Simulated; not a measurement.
# 2H-WSSe monolayer in a perpendicular field

What dipole does a perpendicular field induce in the 2H-WSSe monolayer, and does the gap follow? A positive field points along +c.

Program: an electronic-structure code. Level of theory: plane-wave DFT, PBE-D4, built-in PAW. Results are calculated unless marked as measured.

Report form: the programs' logs are mostly left out.

### 1. Starting point

The cell holds 3 atoms: 1 Se, 1 W and 1 S. Cell: a = 3.250 Å, b = 3.250 Å, c = 21.605 Å, α = 90.0°, β = 90.0°, γ = 120.0°. Vacuum lies along c.

As a file:

```cif
data_structure
_symmetry_space_group_name_H-M 'P 1'
_symmetry_Int_Tables_number 1
_cell_length_a 3.2500
_cell_length_b 3.2500
_cell_length_c 21.6048
_cell_angle_alpha 90.000
_cell_angle_beta 90.000
_cell_angle_gamma 120.000
_cell_volume 197.63
loop_
_atom_site_label
_atom_site_type_symbol
_atom_site_fract_x
_atom_site_fract_y
_atom_site_fract_z
_atom_site_occupancy
Se1 Se 0.33333 0.66667 0.41657 1
W2 W 0.00000 0.00000 0.50501 1
S3 S 0.33333 0.66667 0.58343 1
```

### 2. Relaxing the slab

The starting cell is a guess, so the in-plane lattice and the atoms are relaxed first, with the slab cut off from its images along the normal. The program lengthens the vector along the normal by itself, so c and the volume that it reports differ from the typed ones.

input.yaml

```yaml
crystal:
  lattice:
    - [3.25, 0.0, 0.0]
    - [-1.625, 2.8145825623, 0.0]
    - [0.0, 0.0, 21.6048128084]
  atoms:
    - { symbol: Se, position: [0.3333333333, 0.6666666667, 0.4165738477] }
    - { symbol: W, position: [0.0, 0.0, 0.5050133982] }
    - { symbol: S, position: [0.3333333333, 0.6666666667, 0.5834261523] }
  periodic: [true, true, false]
kpoints:
  mp_grid: { grid: [12, 12, 1] }
hamiltonian:
  xc: pbe
  dispersion: d4
scf:
  occupations: { method: fermi_dirac, width: 0.05 }
  convergence: { dr2_threshold: 1.0e-09 }
relax:
  f_tol: 0.004
  max_steps: 90
  cell: {}
output:
  write_potential: true
  write_density: true
  volumetric_format: npy
```

Launch:

```console
dft run input.yaml --threads 2 --pin off --max-ram 3072MiB --backend cpu --events-out ev --progress --plain --runs-dir out
```

Run time: 30 s. Hardware: 2 threads of Intel Xeon 6975P-C (Granite Rapids), shared host; peak memory 0.59 GiB.

Step by step:

```tsv
step	energy less that of the first step (eV)	largest force component (eV/Å)	volume (Å³)
1	0.0000	2.7139	283.66
2	-0.5212	0.8868	280.82
3	-0.5362	0.0661	278.12
4	-0.5363	0.0131	278.13
5	-0.5363	0.0004	278.17
6*	-0.5361	0.0004	278.17
```

Relaxation steps marked * repeat the geometry before them on a plane-wave basis chosen anew for their cell, so energy and pressure can jump there.

The run keeps the 6 symmetry operations that it works with, so distortions that break them were not tested.

```tsv
cell as run	before	after	change
a (Å)	3.250	3.218	-1.0 %
b (Å)	3.250	3.218	-1.0 %
```

The atoms that moved most (Å, along periodic axes as changes of fractional coordinates times the final cell, across vacuum about the mean position):

```tsv
atom	dx	dy	dz	length
Se1	0.000	0.000	0.179	0.179
S3	0.000	0.000	-0.165	0.165
W2	0.000	0.000	-0.014	0.014
```

Final coordinates:

```xyz
3
Lattice="3.2184 0.0000 0.0000 -1.6092 2.7872 0.0000 0.0000 0.0000 31.0096" Properties=species:S:1:pos:R:3
Se    0.0000    1.8582    9.1789
W     0.0000    0.0000   10.8971
S     0.0000    1.8582   12.4395
```

The lattice constant a goes from 3.250 to 3.218 Å.

### 3. Single point, field 0

A sawtooth potential applies the field, turning back in the middle of the vacuum. With the dipole correction the typed value is the field outside the slab. The induced dipole is small, so the SCF threshold is tight.

The cell differs from the one that the last finished run ended in (c 31.010 → 21.261 Å).

input.yaml

```yaml
crystal:
  lattice:
    - [3.2184262271, 0.0, 0.0]
    - [-1.6092131135, 2.7872388729, 0.0]
    - [0.0, 0.0, 21.2606145928]
  atoms:
    - { symbol: Se, position: [0.3333333333, 0.6666666667, 0.4233179601] }
    - { symbol: W, position: [0.0, 0.0, 0.5041313069] }
    - { symbol: S, position: [0.3333333333, 0.6666666667, 0.5766820399] }
kpoints:
  mp_grid: { grid: [18, 18, 1] }
  band_path:
    path: [[0, 0, 0], [0.5, 0, 0], [0.33333333, 0.33333333, 0], [0, 0, 0]]
    npoints: 16
hamiltonian:
  xc: pbe
  dispersion: d4
scf:
  occupations: { method: fermi_dirac, width: 0.05 }
  convergence: { dr2_threshold: 1.0e-10 }
efield:
  axis: 3
  dipole_correction: true
  ramp_position: 0.97
  ramp_width: 0.06
  amplitude: 0
output:
  dos: { projected: true, e_range: [-6, 5] }
  bader: true
  write_potential: true
  write_density: true
  volumetric_format: npy
  elf: true
```

The job ended after 21 s (2 threads; peak memory 0.52 GiB).

Numbers from this step:

```yaml
dipole_along_the_normal: -0.03680 e·Å
gap_along_the_path: 1.795 eV
smallest_direct_gap_along_the_path: 1.823 eV
step_between_the_vacuum_levels: 0.7424 eV
ionisation_energy_upper_face: 5.763 eV
electron_affinity_upper_face: 3.968 eV
ionisation_energy_lower_face: 5.020 eV
gap_the_smaller_of_path_and_mesh: 1.795 eV
```

Running mean over a fixed 2.5 Å (it still follows the layers) of the planar mean; the ramp of the sawtooth is left out. Electron's electrostatic potential energy less the Fermi level against z:

```tsv
z (Å)	electron's electrostatic potential energy less the Fermi level (eV)
3.0	4.16
3.5	4.16
4.0	4.16
4.5	4.16
5.0	4.16
5.5	4.15
6.0	4.12
6.5	3.98
7.0	3.32
7.5	1.63
8.0	-0.400
8.5	-2.49
9.0	-4.94
9.5	-8.38
10.0	-10.6
10.5	-11.1
11.0	-11.5
11.5	-11.2
12.0	-8.04
12.5	-4.19
13.0	-1.50
13.5	1.16
14.0	3.54
14.5	4.61
15.0	4.84
15.5	4.89
16.0	4.90
16.5	4.90
17.0	4.90
17.5	4.90
18.0	4.90
```

The density of states has structure finer than the step of the table below, so its rows give means over 0.2 eV, whole bins alone (the curve runs from -6 to 2.02 eV). Peaks (eV: height): -5.12: 7.64, -4.21: 5.10, -3.33: 4.55, -3.05: 5.32, -2.11: 5.29, 1.72: 6.69, 1.97: 5.19.

Density of states against energy, zero at the Fermi level of the run, which the smearing sets inside the gap; means over each step:

energy (eV), density of states (states/eV a cell) and a bar:
```
     -5.8       0.99 ######
     -5.6       0.90 ######
     -5.4       2.05 #############
     -5.2       3.64 #######################
     -5.0       3.77 ########################
     -4.8       0.79 #####
     -4.6       1.09 #######
     -4.4       2.48 ################
     -4.2       4.08 ##########################
     -4.0       2.80 ##################
     -3.8       1.81 ############
     -3.6       1.63 ##########
     -3.4       2.59 #################
     -3.2       1.41 #########
     -3.0       3.80 #########################
     -2.8       3.21 #####################
     -2.6       2.85 ##################
     -2.4       2.90 ###################
     -2.2       2.76 ##################
     -2.0       1.08 #######
     -1.8       1.43 #########
     -1.6       3.18 #####################
     -1.4       2.39 ###############
     -1.2       1.71 ###########
     -1.0       0.90 ######
     -0.8       0.02 
     -0.6       0.00 
     -0.4       0.00 
     -0.2       0.00 
      0.0       0.00 
      0.2       0.00 
      0.4       0.00 
      0.6       0.00 
      0.8       0.00 
      1.0       1.51 ##########
      1.2       2.98 ###################
      1.4       2.50 ################
      1.6       2.13 ##############
      1.8       4.65 ##############################
```

Projected DOS per atom over height of the atomic layer and energy from the Fermi level. Layers: Se W S from below.

Values in states/eV, 22 rows by 3 columns, each cell a mean:
```
0.71 2.85 0.73
0.44 1.41 0.21
0.58 1.32 0.26
0.00 0.00 0.00
0.00 0.00 0.00
0.00 0.00 0.00
0.00 0.00 0.00
0.00 0.02 0.00
0.13 0.89 0.25
0.41 1.73 0.61
0.28 0.75 0.36
0.96 0.74 0.49
1.24 0.85 0.80
1.48 0.70 1.21
0.58 0.71 0.73
0.43 0.67 0.59
0.75 1.08 1.06
0.85 0.80 1.14
0.29 0.31 0.31
1.19 1.30 1.57
0.63 0.47 0.50
0.42 0.28 0.35
```
Columns: height of the atomic layer (Å) from 9 to 12.3 (not evenly spaced); rows upwards: energy from the Fermi level (eV) from -5.96 to 1.96.

Electronic bands along the path, in eV, zero at the Fermi level of the run, which the smearing sets inside the gap:

```tsv
point	band 15	band 16	band 17	band 18	band 19	band 20	band 21	band 22
Γ	-3.18	-2.07	-2.07	-1.02	2.12	2.12	2.36	2.36
halfway	-3.43	-2.62	-2.41	-1.71	1.18	1.69	2.26	3.25
M	-4.06	-3.06	-1.81	-1.79	1.89	2.17	3.02	3.76
halfway	-4.25	-3.57	-3.05	-1.22	1.57	2.47	2.79	3.67
K	-4.66	-4.17	-3.24	-0.86	0.96	2.20	2.96	4.49
halfway	-4.19	-2.91	-2.30	-1.57	0.93	1.78	2.09	3.58
Γ	-3.18	-2.07	-2.07	-1.02	2.12	2.12	2.36	2.36
```

Valence density in the ca plane at fractional y = 0.667, with atoms of Se and S within 0.2 Å of it. It is the smooth field of the valence electrons, not physical close to the nuclei.

Values in e/Å³, 5 rows by 16 columns, each cell a mean:
```
 0  0  0  0  0  0  0  1  0  0  0  0  0  0  0  0
 0  0  0  0  0  0  0  0  0  0  0  0  0  0  0  0
 0  0  0  0  0  7  1  0  1  1  0  0  0  0  0  0
 0  0  0  0  0 15  2  0  1  1  0  0  0  0  0  0
 0  0  0  0  0  1  1  0  1  0  0  0  0  0  0  0
```
Columns run along c (16.0 Å, from fractional 0.16 to 0.92 of the cell), rows up along a (3.2 Å). Atoms in or near the plane, at fractional coordinates: Se at (0.42, 0.33), S at (0.58, 0.33).

Electrostatic potential energy in the ca plane at fractional y = 0.667, with atoms of Se and S within 0.2 Å of it. With pseudopotentials it is smooth inside the atoms' cores, unlike the true potential.

Values in eV, 5 rows by 16 columns, each cell a mean:
```
  5   5   5   5   5   5   3   1  -9 -12   1   4   5   5   5   5
  5   5   5   5   5   5   1  -6  -6  -8  -4   2   5   5   5   5
  5   5   5   5   5   4  -9 -15  -6  -5 -25  -9   5   5   5   5
  5   5   5   5   5   4 -10 -11  -7  -6 -27 -12   5   5   5   5
  5   5   5   5   5   5  -3 -13  -5  -5 -13  -1   5   5   5   5
```
Columns run along c (16.0 Å, from fractional 0.09 to 0.84 of the cell; values clipped at the 3rd and 97th percentile), rows up along a (3.2 Å). Atoms in or near the plane, at fractional coordinates: Se at (0.42, 0.33), S at (0.58, 0.33).

ELF in the ca plane at fractional y = 0.667, with atoms of Se and S within 0.2 Å of it. It is the smooth field of the valence electrons, not physical close to the nuclei.

Values, 5 rows by 16 columns, each cell a mean:
```
0.00 0.00 0.00 0.00 0.00 0.02 0.15 0.30 0.22 0.24 0.26 0.11 0.01 0.00 0.00 0.00
0.00 0.00 0.00 0.00 0.01 0.15 0.50 0.60 0.31 0.28 0.60 0.48 0.12 0.01 0.00 0.00
0.00 0.00 0.00 0.00 0.06 0.54 0.84 0.57 0.47 0.46 0.59 0.89 0.51 0.04 0.00 0.00
0.00 0.00 0.00 0.00 0.08 0.61 0.84 0.41 0.47 0.47 0.37 0.90 0.58 0.06 0.00 0.00
0.00 0.00 0.00 0.00 0.02 0.31 0.72 0.71 0.40 0.36 0.76 0.73 0.27 0.02 0.00 0.00
```
Columns run along c (16.0 Å, from fractional 0.09 to 0.84 of the cell), rows up along a (3.2 Å). Atoms in or near the plane, at fractional coordinates: Se at (0.42, 0.33), S at (0.58, 0.33).

The gap is 1.79 eV, with the valence edge 5.76 eV and the conduction edge 3.97 eV under the upper vacuum level. Spin-orbit coupling, left out in this run, matters for the bands of elements this heavy.

### 4. Atoms held, field 0.1 V/Å

Changes to input.yaml since step 3:

```diff
@@ -25,6 +25,4 @@
   ramp_width: 0.06
-  amplitude: 0
+  amplitude: 0.1
 output:
-  dos: { projected: true, e_range: [-6, 5] }
-  bader: true
   write_potential: true
@@ -32,2 +30 @@
   volumetric_format: npy
-  elf: true
```

Elapsed: 12 s, on 2 threads; peak memory 0.5 GiB; 20 s of CPU time.

The dipole is -0.0102 e·Å, 0.0266 e·Å from its value without field, and the gap 1.791 eV.

### 5. Atoms held, field -0.1 V/Å

Changes to input.yaml since step 4:

```diff
@@ -25,3 +25,3 @@
   ramp_width: 0.06
-  amplitude: 0.1
+  amplitude: -0.1
 output:
```

Wall time 11 s (2 threads); peak memory 0.52 GiB.

The dipole is -0.0634 e·Å, -0.0266 e·Å from its value without field, and the gap 1.798 eV.

### 6. Atoms held, field 0.2 V/Å

Changes to input.yaml since step 5:

```diff
@@ -25,3 +25,3 @@
   ramp_width: 0.06
-  amplitude: -0.1
+  amplitude: 0.2
 output:
```

Wall time 11 s (2 threads); peak memory 0.52 GiB.

The dipole is 0.0164 e·Å, 0.0532 e·Å from its value without field, and the gap 1.787 eV.

### 7. Single point, field -0.2 V/Å

Changes to input.yaml since step 6:

```diff
@@ -25,3 +25,3 @@
   ramp_width: 0.06
-  amplitude: 0.2
+  amplitude: -0.2
 output:
```

The job ended after 11 s (2 threads; peak memory 0.53 GiB; 19 s of CPU time).

The dipole is -0.0899 e·Å, -0.0531 e·Å from its value without field, and the gap 1.800 eV.

### 8. Atoms held, field 0.35 V/Å

Changes to input.yaml since step 7:

```diff
@@ -25,4 +25,6 @@
   ramp_width: 0.06
-  amplitude: -0.2
+  amplitude: 0.35
 output:
+  dos: { projected: true, e_range: [-6, 5] }
+  bader: true
   write_potential: true
@@ -30 +32,2 @@
   volumetric_format: npy
+  elf: true
```

It took 21 s on 2 threads; peak memory 0.52 GiB; 38 s of CPU time.

The dipole is 0.0563 e·Å, 0.0931 e·Å from its value without field, and the gap 1.781 eV.

### 9. Response, atoms held

This step: plane-wave DFT, PBE-D4, built-in PAW; response to a field along the normal, atoms held.

The dipoles give the slope, and the difference of two potentials shows where the field is screened.

This step gave:

| Property | Result |
| --- | --- |
| equivalent conductor thickness p/(ε₀AE) | 5.358 Å |
| distance between the outer atoms | 3.261 Å |

Table of dipole of the cell by applied field:

```tsv
applied field (V/Å)	dipole of the cell (e·Å)
-0.200	-0.0899
-0.100	-0.0634
0.000	-0.0368
0.100	-0.0102
0.200	0.0164
0.350	0.0563
```

Local field over the applied field, running mean. From the potentials at -0.1 and 0.1 V/Å; running mean over 2.5 Å. The local field over applied field by z:

```tsv
z (Å)	local field over applied field
4.13	0.999
4.43	0.999
4.87	0.996
5.17	0.993
5.61	0.982
5.91	0.967
6.20	0.942
6.64	0.873
6.94	0.801
7.23	0.711
7.68	0.560
7.97	0.455
8.42	0.300
8.71	0.208
9.01	0.137
9.45	0.0746
9.74	0.0562
10.04	0.0461
10.48	0.0386
10.78	0.0411
11.22	0.0579
11.52	0.0732
11.81	0.0987
12.25	0.177
12.55	0.256
12.85	0.351
13.29	0.507
13.58	0.610
14.03	0.756
14.32	0.839
14.62	0.901
15.06	0.957
15.35	0.976
15.65	0.987
16.09	0.995
16.39	0.997
16.83	0.999
17.13	1.000
```

Electrons, planar mean, per unit field. Table of induced electron density by z:

```tsv
z (Å)	induced electron density (e/Å³ per V/Å)
4.13	3.1e-6
4.58	8.3e-6
5.02	2.3e-5
5.46	6.0e-5
5.91	1.5e-4
6.35	3.7e-4
6.79	8.7e-4
7.23	0.00186
7.68	0.00323
8.12	0.00330
8.56	0.00128
9.01	8.4e-4
9.45	6.0e-4
9.89	-6.8e-4
10.34	-4.2e-4
10.93	3.2e-4
11.37	4.0e-4
11.81	-5.3e-4
12.25	-9.4e-4
12.70	-0.00175
13.14	-0.00359
13.58	-0.00287
14.03	-0.00149
14.47	-6.5e-4
14.91	-2.7e-4
15.35	-1.1e-4
15.80	-4.1e-5
16.24	-1.5e-5
16.68	-5.6e-6
17.13	-2.0e-6
```

The smaller of the gaps on the path and on the k-mesh, counted as 0 under 0.03 eV. Table of gap by applied field:

```tsv
applied field (V/Å)	gap (eV)
-0.200	1.80
-0.100	1.80
0.000	1.79
0.100	1.79
0.200	1.79
0.350	1.78
```

By hand: between -0.1 and 0.1 V/Å the dipole changes by 0.05313 e·Å, a slope of 0.2656 e·Å²/V. A perfect conductor of thickness t has p = ε₀AEt, so t = 180.95 × 0.2656 / 8.971 = 5.36 Å (e/ε₀ = 180.95 V·Å, A in Å²).

The induced dipole is that of a conductor 5.36 Å thick.

### 10. Relaxing in the field, field 0.1 V/Å

This step: plane-wave DFT, PBE-D4, built-in PAW.

Now the atoms may follow the field. A weak field makes forces of meV/Å to tens of meV/Å, so the force tolerance is set well below the usual one.

input.yaml, the sections that differ from step 8:

```yaml
kpoints:
  mp_grid: { grid: [12, 12, 1] }
efield:
  axis: 3
  dipole_correction: true
  ramp_position: 0.97
  ramp_width: 0.06
  amplitude: 0.1
relax:
  f_tol: 0.001
  max_steps: 60
output:
  write_potential: true
  write_density: true
  volumetric_format: npy
# crystal, hamiltonian, scf: as in step 8
```

Run time: 9.1 s. Hardware: 2 threads; peak memory 0.47 GiB; 14 s of CPU time.

Hardly anything moved in the relaxation; the energy changed by under 0.2 meV an atom.

Numbers from this step:

```yaml
dipole_along_the_normal: -0.01022 e·Å
```

The relaxation took 3 steps and lowered the energy by 5.5e-7 eV; the largest force on the free atoms ends at 2.1e-4 eV/Å.

The dipole is -0.0102 e·Å, 0.0266 e·Å from its value without field, and the gap on the mesh 1.791 eV.

### 11. Relaxing in the field, field -0.1 V/Å

The opposite sign, again from the field-free geometry; the difference of the two cancels what relaxes without a field.

Changes to input.yaml since step 10:

```diff
@@ -22,3 +22,3 @@
   ramp_width: 0.06
-  amplitude: 0.1
+  amplitude: -0.1
 relax:
```

Wall time 9.2 s (2 threads); peak memory 0.47 GiB; 16 s of CPU time.

Hardly anything moved in the relaxation; the energy changed by under 0.2 meV an atom.

This step gave:

| Property | Result |
| --- | --- |
| dipole along the normal | -0.06338 e·Å |

The relaxation took 3 steps and lowered the energy by 7.7e-7 eV; the largest force on the free atoms ends at 3.1e-4 eV/Å.

The dipole is -0.0634 e·Å, -0.0266 e·Å from its value without field, and the gap on the mesh 1.797 eV.

(Continued in part 2 of 2.)

[Logs are printed without paths, hosts, clocks, repeated set-up lines and the standing remarks that a program may print on its own settings, such as how far it seeks lower states.]

[Hosts, paths, dates, database ids (printed as entryN), source tags and the programs' standing remarks are cut or masked in the printed files.]

[Maps of the electrostatic potential energy from the program leave out the sawtooth potential of an applied field or a dipole correction, so their vacuum need not be flat; planar profiles and work functions include it.]

[The density of states shown here was stored with 400 of the rows of the run's finer table, so its peaks can read low, often by over a quarter, or be missed, and its means over a window can be off by a tenth or more.]
